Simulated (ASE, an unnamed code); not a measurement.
# A ladder of settings on void in CeO2 (87 atoms)

Aim: see how far forces, energy and pressure of void in CeO2 (87 atoms) move when the settings change, and what each change costs. A setting counts as converged where the r.m.s. difference of forces stays under 1 % of the r.m.s. force.

Main program and level: unnamed code; Kohn-Sham DFT, PBE, PAW (set soft_2), plane waves.

This is a report of a sequence of runs, with most program output left out.

## Step 1: The starting structure

The cell holds 87 atoms: 29 Ce and 58 O. Its edges and angles: a = 10.822 Å, b = 10.822 Å, c = 10.822 Å, α = 90.0°, β = 90.0°, γ = 90.0°. It derives from CeO2 (fluorite-type), repeated 2×2×2. Fluorite-type CeO2 (a = 5.411 Å), 2 x 2 x 2 conventional cells, the 3 Ce, 6 O nearest the centre removed; not relaxed, displaced by a Gaussian of 0.02 Å. Nearest the centre at fractional (0.533, 0.518, 0.506): O23 at 2.65 Å, O3 at 2.72 Å, Ce75 at 3.62 Å, Ce81 at 3.68 Å, Ce66 at 3.74 Å, Ce72 at 3.74 Å, Ce61 at 3.95 Å, Ce44 at 3.96 Å.

Before any run, some limits are plain. The main run has no spin polarisation, so moments on Ce can't form in it, and no Hubbard term. The Brillouin zone is sampled at Γ only, in a cell whose shortest periodic width is 11 Å. The levels lack spin–orbit coupling, which is large for the heavy elements here.

## Step 2: Plane-wave single point

The first run fixes the reference, at a cutoff of 420 eV.

input.yaml

```yaml
crystal:
  lattice:
    - [10.822, 0.0, 0.0]
    - [0.0, 10.822, 0.0]
    - [0.0, 0.0, 10.822]
  atoms:
    - { symbol: Ce, position: [0.99853, 0.99892, 0.00189] }
    - { symbol: O, position: [0.12576, 0.12214, 0.12541] }
    - { symbol: O, position: [0.3732, 0.37435, 0.37479] }
    - { symbol: Ce, position: [0.00639, 0.24975, 0.24714] }
    - { symbol: O, position: [0.12955, 0.37459, 0.37666] }
    - { symbol: O, position: [0.37113, 0.12246, 0.12517] }
    - { symbol: Ce, position: [0.2509, 0.99836, 0.2514] }
    - { symbol: O, position: [0.37719, 0.12707, 0.37342] }
[... 75 atom lines left out ...]
    - { symbol: O, position: [0.87465, 0.62453, 0.87582] }
    - { symbol: O, position: [0.62649, 0.87403, 0.62332] }
    - { symbol: O, position: [0.87689, 0.87518, 0.62613] }
    - { symbol: O, position: [0.62234, 0.6263, 0.87567] }
kpoints:
  mp_grid: { grid: [1, 1, 1] }
hamiltonian:
  xc: pbe
scf:
  occupations: { method: fermi_dirac, width: 0.05 }
output:
  forces: true
  stress: true
  populations: true
  dos:
    method: { smearing: { sigma: 0.1 } }
    de: 0.1
    projected: { site_lists: { Ce: [Ce], O: [O] } }
  eigenvalues: true
  write_density: true
  write_potential: true
  volumetric_format: npy
```

Started as:

```bash
$ dft run input.yaml --threads 4 --pin off --max-ram 8192MiB --backend cpu --events-out ev --progress --plain --runs-dir out
```

The job ended after 87 s (4 threads of Arm Neoverse V2, shared host; peak memory 2.2 GiB; 5.7 min of CPU time).

The run gave:

```yaml
free_energy: -223739.8215 eV
free_energy_per_atom: -2571.7221 eV/atom
scf_cycles: 29
pressure: 2.126 GPa
r_m_s_force_component: 1.041 eV/Å
longest_force: 4.631 eV/Å
fermi_energy: 11 eV
levels_partly_filled_by_over_2_per_cent: 4
spilling_of_the_projection: 0.00208
```

The r.m.s. force component of 1.0 eV/Å and the pressure of 2.1 GPa set the scale for the differences below.

## Step 3: Accuracy high

The program's preset is set to high. The cutoff stays at 420 eV, so this doesn't test the plane-wave basis.

input.yaml, the sections that differ from step 2:

```yaml
output:
  forces: true
  stress: true
  populations: intrinsic
  dos:
    method: { smearing: { sigma: 0.15 } }
    de: 0.1
    projected: { site_lists: { Ce: [Ce], O: [O] } }
  eigenvalues: true
accuracy: high
# crystal, kpoints, hamiltonian, scf: as in step 2
```

The job ended after 96 s (4 threads; peak memory 2.4 GiB; 6.3 min of CPU time).

Forces differ from the reference by 0.036 meV/Å r.m.s., 0.0034 % of their size, well within a tolerance of 1 %.

## Step 4: Own harder PAW set (930 eV)

Another set of potentials is tried, to see how much of the result hangs on them. Both sets freeze the same number of core electrons. Besides, the cutoff goes from 420 to 930 eV.

This step: Kohn-Sham DFT, PBE, PAW (dft set), plane waves (unnamed code).

input.yaml, the sections that differ from step 3:

```yaml
hamiltonian:
  xc: pbe
  pseudopotentials: { kind: paw, source: dft }
output:
  forces: true
  stress: true
  populations: true
  dos:
    method: { smearing: { sigma: 0.08 } }
    de: 0.1
    projected: { site_lists: { Ce: [Ce], O: [O] } }
  eigenvalues: true
# crystal, kpoints, scf: as in step 3
# accuracy: removed
```

Run time: 9.7 min. Hardware: 4 threads; peak memory 7.2 GiB.

The program notes that it cut back its work space to fit the memory limit.

Keys that differ from the reference: hamiltonian.pseudopotentials.kind = "paw" and hamiltonian.pseudopotentials.source = "dft".

Forces differ from the reference by 4.2 meV/Å r.m.s., 0.40 % of their size; the pressure by +0.068 GPa. It took 9.7 min and 40 cycles; the reference's time can't be set against it, since the two runs asked for unlike analyses.

## Step 5: Functional LDA

LDA has no gradient correction and tends to overbind.

This step: Kohn-Sham DFT, LDA, PAW (set soft_2), plane waves (unnamed code).

input.yaml, as its differences from that of step 4:

```diff
@@ -10,4 +10,3 @@
 hamiltonian:
-  xc: pbe
-  pseudopotentials: { kind: paw, source: dft }
+  xc: lda
 scf:
```

Wall time 68 s (4 threads); peak memory 2.1 GiB; 4.4 min of CPU time.

Forces differ from the reference by 110 meV/Å r.m.s., 11 % of their size; the pressure by -9.6 GPa.

## Step 6: Dispersion D3(BJ)+ATM

Semilocal functionals miss long-range dispersion, so a term for it is added. Such a term doesn't depend on the density, so the levels stay.

This step: Kohn-Sham DFT, PBE+D3(BJ) with three-body term, PAW (set soft_2), plane waves (unnamed code).

input.yaml, as its differences from that of step 5:

```diff
@@ -10,3 +10,4 @@
 hamiltonian:
-  xc: lda
+  xc: pbe
+  dispersion: d3bjatm
 scf:
```

Run time: 85 s. Hardware: 4 threads; peak memory 2.2 GiB; 5.5 min of CPU time.

Forces differ from the reference by 7.4 meV/Å r.m.s., 0.71 % of their size; the pressure by -2.3 GPa.

## Step 7: The ladder side by side

Each row is set against the plane-wave reference (Kohn-Sham DFT, PBE, PAW (set soft_2), plane waves; r.m.s. force component 1.04 eV/Å). Energies are set beside the reference only for runs with its functional, potentials and electron count. Times are for 4 threads of Arm Neoverse V2, shared host. The reference's time includes grids, which some other runs skip.

```
                        run  Δ force, r.m.s. (meV/Å)  share of r.m.s. force (%)  Δ energy (meV/atom)  Δ pressure (GPa)  cycles     time  host memory (GiB)
                  reference                        -                          -                    -                 -      29     87 s                2.2
              accuracy high                    0.036                     0.0034                    0                 0      35     96 s                2.4
own harder PAW set (930 eV)                     4.16                      0.400                    -            0.0678      40  9.7 min                7.2
             functional LDA                      110                       10.6                    -             -9.64      24     68 s                2.1
      dispersion D3(BJ)+ATM                     7.37                      0.708                    -             -2.32      29     85 s                2.2
```

## Step 8: What the reference run shows

With the settings judged, the reference run is read for its physics.

Neighbours are counted within 2.77 Å (O-Ce).

Length of the force by element and coordination:

| element | coordination | atoms | mean length of the force (eV/Å) | spread | least | most |
| --- | --- | --- | --- | --- | --- | --- |
| Ce | all | 29 | 2.30 | 1.14 | 0.490 | 4.63 |
| Ce | 6 | 5 | 4.22 | 0.257 | 3.92 | 4.63 |
| Ce | 7 | 4 | 2.38 | 0.342 | 1.92 | 2.83 |
| Ce | 8 | 20 | 1.80 | 0.826 | 0.490 | 2.98 |
| O | all | 58 | 1.12 | 0.585 | 0.139 | 2.26 |
| O | 2 | 1 | 1.15 | 0 | 1.15 | 1.15 |
| O | 3 | 12 | 1.63 | 0.389 | 0.697 | 2.21 |
| O | 4 | 45 | 0.976 | 0.556 | 0.139 | 2.26 |

Löwdin charges by element and coordination (they lack the spilled electrons, 0.017 e an atom on average):

```
element  coordination  atoms  mean charge (e)  spread   least    most
     Ce           all     29            0.902   0.022   0.863   0.977
     Ce             6      5            0.924   0.038   0.863   0.977
     Ce             7      4            0.895  0.0212   0.880   0.931
     Ce             8     20            0.899  0.0106   0.877   0.918
      O           all     58           -0.426  0.0229  -0.504  -0.346
      O             2      1           -0.346       0  -0.346  -0.346
      O             3     12           -0.421  0.0381  -0.504  -0.380
      O             4     45           -0.429  0.0115  -0.454  -0.399
```

States in the cell by windows of 1 eV, zero at the Fermi level; the larger projections on atomic orbitals stand beside the total:

```
from (eV)  to (eV)  total   Ce f   O p  Ce d
      -10       -6    0.0    0.0   0.0   0.0
       -6       -5   11.8    0.0   7.8   3.4
       -5       -4   62.1    1.4  44.6  13.5
       -4       -3   83.6    4.2  61.4  13.0
       -3       -2  104.5   10.4  82.8   6.9
       -2       -1   65.8    9.1  52.3   2.2
       -1        0   20.0    3.6  15.1   0.8
        0        1  180.5  170.6   5.8   2.7
        1        2  211.4  189.5  17.0   2.2
        2        3   20.9   13.9   3.5   2.0
        3        4   13.0    0.7   2.2   8.8
        4        5   31.6    0.4   4.4  25.3
```

Between -26 and -10 eV lie 290 more states.

The stored curve holds about 638 of the 696 electrons; the rest, give or take the few that broadening carries across the Fermi level, lie in deeper levels below its range.

The levels nearest the highest filled one (over half full), pooled over k-points and spins:

| level less the highest filled one (eV) | occupation |
| --- | --- |
| -0.620 | 2 |
| -0.549 | 2 |
| -0.425 | 2 |
| -0.384 | 2 |
| -0.303 | 2.00 |
| 0 | 1.32 |
| 0.0938 | 0.461 |
| 0.178 | 0.104 |
| 0.213 | 0.054 |
| 0.261 | 0.021 |
| 0.280 | 0.014 |
| 0.321 | 0.006 |

Valence density in the bc plane at fractional x = 0.533, through the centre, with atoms of Ce within 0.45 Å of it. It is the smooth field of the valence electrons, not physical close to the nuclei.

Values in e/Å³, 13 rows by 16 columns, each cell a mean:
```
1.7 0.8 0.1 0.1 0.0 0.1 0.4 1.6 1.7 0.7 0.2 0.1 0.0 0.1 0.4 1.6
0.2 0.3 0.3 0.2 0.2 0.3 0.3 0.2 0.2 0.3 0.3 0.2 0.2 0.3 0.3 0.2
0.0 0.1 0.4 1.5 1.7 0.6 0.1 0.0 0.0 0.1 0.4 1.5 1.7 0.7 0.1 0.1
0.0 0.1 0.5 1.8 1.9 0.8 0.1 0.0 0.0 0.0 0.4 1.8 1.9 0.8 0.1 0.0
0.1 0.2 0.3 0.4 0.5 0.1 0.0 0.0 0.0 0.0 0.1 0.3 0.4 0.3 0.3 0.1
1.3 0.5 0.2 0.1 0.0 0.0 0.0 0.0 0.0 0.0 0.0 0.0 0.0 0.1 0.3 1.1
1.9 1.0 0.1 0.0 0.0 0.0 0.0 0.0 0.0 0.0 0.0 0.0 0.0 0.1 0.5 1.9
0.9 0.4 0.2 0.1 0.0 0.0 0.0 0.0 0.0 0.0 0.0 0.0 0.1 0.2 0.3 0.8
0.1 0.2 0.3 0.7 0.9 0.2 0.0 0.0 0.0 0.0 0.1 0.7 0.9 0.4 0.2 0.1
0.0 0.1 0.5 1.9 1.9 0.9 0.1 0.0 0.0 0.1 0.5 2.0 1.9 0.9 0.1 0.0
0.0 0.1 0.3 1.2 1.4 0.5 0.2 0.1 0.1 0.2 0.4 1.2 1.3 0.5 0.2 0.1
0.4 0.3 0.2 0.1 0.1 0.2 0.3 0.4 0.5 0.3 0.3 0.1 0.1 0.2 0.3 0.4
1.8 0.9 0.1 0.0 0.0 0.1 0.4 1.8 1.8 0.8 0.1 0.0 0.0 0.1 0.4 1.8
```
Columns run along b (10.8 Å), rows up along c (10.8 Å). Atoms in or near the plane, at fractional coordinates: Ce at (0.00, 0.00), Ce at (0.25, 0.25), Ce at (0.00, 0.50), Ce at (0.25, 0.75), Ce at (0.50, 0.00), Ce at (0.75, 0.25), Ce at (0.75, 0.75).

Electrostatic potential energy in the bc plane at fractional x = 0.533, through the centre, with atoms of Ce within 0.45 Å of it. With pseudopotentials it is smooth inside the atoms' cores, unlike the true potential.

Ten even steps from '0' (-42 eV) to '9' (15 eV), each cell a mean:
```
014899999999630015899999999730
357899999999864457999999999864
889999999999998889999999999988
999998767899999999998766899999
999986322589999999986322479999
999974000269999999984100268999
999985100368999999985200369999
999997544689999999987544689999
999999888899999999998888999999
678999999999999999999999999987
236899999999999999999999999852
014799999999999999999999999630
015899999999999999999999999730
457999999999999999999999999864
889999998999999999999889999998
999998766789999999988766899999
999986322478999999886312579999
999984000268999999874000268999
999985100368999999985100379999
999997544689999999987544689999
999999888899999999999888999999
678999999999987678999999999987
236899999999742236899999999852
004799999998620014899999999630
```
Columns run along b (10.8 Å; values clipped at the 3rd and 97th percentile), rows up along c (10.8 Å). Atoms in or near the plane, at fractional coordinates: Ce at (0.00, 0.00), Ce at (0.25, 0.25), Ce at (0.00, 0.50), Ce at (0.25, 0.75), Ce at (0.50, 0.00), Ce at (0.75, 0.25), Ce at (0.75, 0.75).

Forces differ by site in this geometry: O atoms with 3 neighbours bear 1.6 eV/Å on average, against 0.98 eV/Å for those with 4. Mean Löwdin charges: Ce +0.90, O -0.43 e. Just under the Fermi level the largest share is O p (69 % of the projected weight), just over it Ce f (91 % of the projected weight).

## Step 9: Local order

These statistics describe the geometry on which the runs were made.

Density 6.54 g/cm³, 14.57 Å³ an atom.

g(r), total and by pair (bins of 0.1 Å):

| r (Å) | total | O-O | O-Ce | Ce-Ce |
| --- | --- | --- | --- | --- |
| 2.15 | 0.00 | 0.00 | 0.00 | 0.00 |
| 2.25 | 0.57 | 0.00 | 1.27 | 0.00 |
| 2.35 | 9.81 | 0.00 | 22.10 | 0.00 |
| 2.45 | 0.23 | 0.00 | 0.51 | 0.00 |
| 2.55 | 0.00 | 0.00 | 0.00 | 0.00 |
| 2.65 | 2.43 | 5.46 | 0.00 | 0.00 |
| 2.75 | 3.50 | 7.88 | 0.00 | 0.00 |
| 2.85 | 0.00 | 0.00 | 0.00 | 0.00 |
| 2.95 | 0.00 | 0.00 | 0.00 | 0.00 |
| 3.05 | 0.00 | 0.00 | 0.00 | 0.00 |
| 3.15 | 0.00 | 0.00 | 0.00 | 0.00 |
| 3.25 | 0.00 | 0.00 | 0.00 | 0.00 |
| 3.35 | 0.00 | 0.00 | 0.00 | 0.00 |
| 3.45 | 0.00 | 0.00 | 0.00 | 0.00 |
| 3.55 | 0.00 | 0.00 | 0.00 | 0.00 |
| 3.65 | 0.00 | 0.00 | 0.00 | 0.00 |
| 3.75 | 1.46 | 2.11 | 0.00 | 4.72 |
| 3.85 | 7.14 | 10.80 | 0.00 | 20.80 |
| 3.95 | 0.09 | 0.08 | 0.00 | 0.47 |
| 4.05 | 0.00 | 0.00 | 0.00 | 0.00 |
| 4.15 | 0.00 | 0.00 | 0.00 | 0.00 |
| 4.25 | 0.00 | 0.00 | 0.00 | 0.00 |
| 4.35 | 0.01 | 0.00 | 0.03 | 0.00 |
| 4.45 | 5.70 | 0.00 | 12.80 | 0.00 |
| 4.55 | 2.64 | 0.00 | 5.93 | 0.00 |
| 4.65 | 1.79 | 4.02 | 0.00 | 0.00 |
| 4.75 | 0.76 | 1.72 | 0.00 | 0.00 |
| 4.85 | 0.00 | 0.00 | 0.00 | 0.00 |
| 4.95 | 0.00 | 0.00 | 0.00 | 0.00 |
| 5.05 | 0.00 | 0.00 | 0.00 | 0.00 |
| 5.15 | 0.00 | 0.00 | 0.00 | 0.00 |
| 5.25 | 0.00 | 0.00 | 0.00 | 0.00 |
| 5.35 | 0.79 | 1.20 | 0.00 | 2.33 |
| 5.45 | 1.34 | 1.99 | 0.00 | 4.06 |
| 5.55 | 0.00 | 0.00 | 0.00 | 0.00 |
| 5.65 | 0.00 | 0.00 | 0.00 | 0.00 |
| 5.75 | 0.00 | 0.00 | 0.00 | 0.00 |
| 5.85 | 2.61 | 0.00 | 5.86 | 0.00 |
| 5.95 | 2.44 | 0.59 | 4.90 | 0.00 |
| 6.05 | 4.12 | 9.26 | 0.02 | 0.00 |
| 6.15 | 0.17 | 0.38 | 0.00 | 0.00 |
| 6.25 | 0.00 | 0.00 | 0.00 | 0.00 |
| 6.35 | 0.00 | 0.00 | 0.00 | 0.00 |
| 6.45 | 0.00 | 0.00 | 0.00 | 0.00 |

Bonds by pair of elements; cutoffs follow the first minimum of g(r), held within bounds set by covalent radii, and pairs that aren't listed don't count as bonded:

| pair A-B | cutoff (Å) | bonds | mean length (Å) | spread (Å) | shortest (Å) | B about A | A about B |
| --- | --- | --- | --- | --- | --- | --- | --- |
| O-Ce | 2.77 | 218 | 2.34 | 0.027 | 2.27 | 3.76 | 7.52 |

How many atoms have how many bonded neighbours:

```
element  mean  2   3   4  6  7   8
     Ce  7.52  0   0   0  5  4  20
      O  3.76  1  12  45  0  0   0
```

Bond angles, per cent of each kind in bins of 5°:

```csv
angle (°),O-Ce-O,Ce-O-Ce
65–70,10.7,0.0
70–75,32.5,0.0
75–80,0.0,0.0
80–85,0.0,0.0
85–90,0.0,0.0
90–95,0.0,0.0
95–100,0.0,0.0
100–105,0.0,0.0
105–110,29.1,66.1
110–115,13.5,33.9
115–120,0.0,0.0
120–125,0.0,0.0
125–130,0.0,0.0
130–135,0.0,0.0
135–140,0.0,0.0
140–145,0.0,0.0
145–150,0.0,0.0
150–155,0.0,0.0
155–160,0.0,0.0
160–165,0.0,0.0
165–170,0.0,0.0
170–175,0.1,0.0
175–180,14.0,0.0
```

Bond angles (no mean is given where the spread exceeds 20°):

```
  angle  count  mean (°)  spread (°)
 O-Ce-O    719         -           -
Ce-O-Ce    307       110         1.1
```

Bond length by coordination (bonds to H left out):

| element | coordination | atoms | mean bond length (Å) |
| --- | --- | --- | --- |
| Ce | 6 | 5 | 2.34 |
| Ce | 7 | 4 | 2.34 |
| Ce | 8 | 20 | 2.34 |
| O | 2 | 1 | 2.31 |
| O | 3 | 12 | 2.34 |
| O | 4 | 45 | 2.34 |

First main peaks of g(r), for some of the pairs, lie near 2.71 Å (O-O), 2.34 Å (O-Ce) and 3.83 Å (Ce-Ce). With the cutoffs above, 69 % of Ce atoms have 8 and 78 % of O atoms have 4 bonded neighbours.

Local excerpt of 8 atoms (numbers count through the whole input) about the centre named in the set-up; x, y, z are measured from there.

```
atom      x      y      z  distance (Å)  bonds  Löwdin charge (e)     Fx     Fy  Fz (eV/Å)
 O23  -1.69  -1.55   1.33          2.65      3              -0.50   0.23   0.59       0.30
  O3  -1.73  -1.55  -1.42          2.72      3              -0.49   0.95   0.90      -0.76
Ce75   2.33  -0.14  -2.77          3.62      6               0.94   4.35   0.70      -1.43
Ce81  -0.39   2.53   2.65          3.68      6               0.98   3.15   1.71       1.58
Ce66   2.33  -2.92  -0.06          3.74      6               0.94   3.81  -1.27       1.48
Ce72  -0.37   2.50  -2.76          3.74      6               0.91   1.65   3.67      -1.45
Ce61  -0.37  -2.92   2.63          3.95      7               0.93  -0.32   0.85       1.69
Ce44  -3.04   2.52  -0.09          3.96      6               0.86  -3.25   2.18       0.66
```

The column of bonds counts only the pairs O-Ce within 2.77 Å; other neighbours, such as metal atoms beside each other in a compound, aren't counted, and periodic images can show an atom twice.

## Step 10: Results

* free energy per atom: -2571.7221 eV/atom
* density: 6.539 g/cm³
* pressure: 2.126 GPa
* r.m.s. force component: 1.041 eV/Å
* wall time of the 5 DFT runs: 15 min

**Reading.** Tightening the reference moves its forces by 0.0034 % with the preset high at the same cutoff, within the tolerance. No finished run tests a higher cutoff or a denser k-mesh on its own, so convergence there is open, and in a cell without a clear gap sampling can be the largest error. Among the changes of functional, dispersion, potentials or spin set against this reference, functional LDA moves the forces most, by 110 meV/Å r.m.s. (11 %).

Counting bands leaves a spacing of only 0.094 eV (at Γ alone), which the smearing bridges: 4 levels are partly filled by over 2 %, so a gap, if any, is small at this level. Forces differ by site in this geometry: O atoms with 3 neighbours bear 1.6 eV/Å on average, against 0.98 eV/Å for those with 4. With the cutoffs above, 69 % of Ce atoms have 8 and 78 % of O atoms have 4 bonded neighbours.

What to keep in mind: The geometry was built by rule, was displaced at random and isn't relaxed at this level: its force components are 1.0 eV/Å r.m.s. The pressure of 2.1 GPa belongs to a cell and atoms that aren't relaxed at this level.

[Logs are printed without paths, hosts, clocks, repeated set-up lines and the standing remarks that a program may print on its own settings, such as how far it seeks lower states.]

[Hosts, paths, dates, database ids (printed as entryN), source tags and the programs' standing remarks are cut or masked in the printed files.]
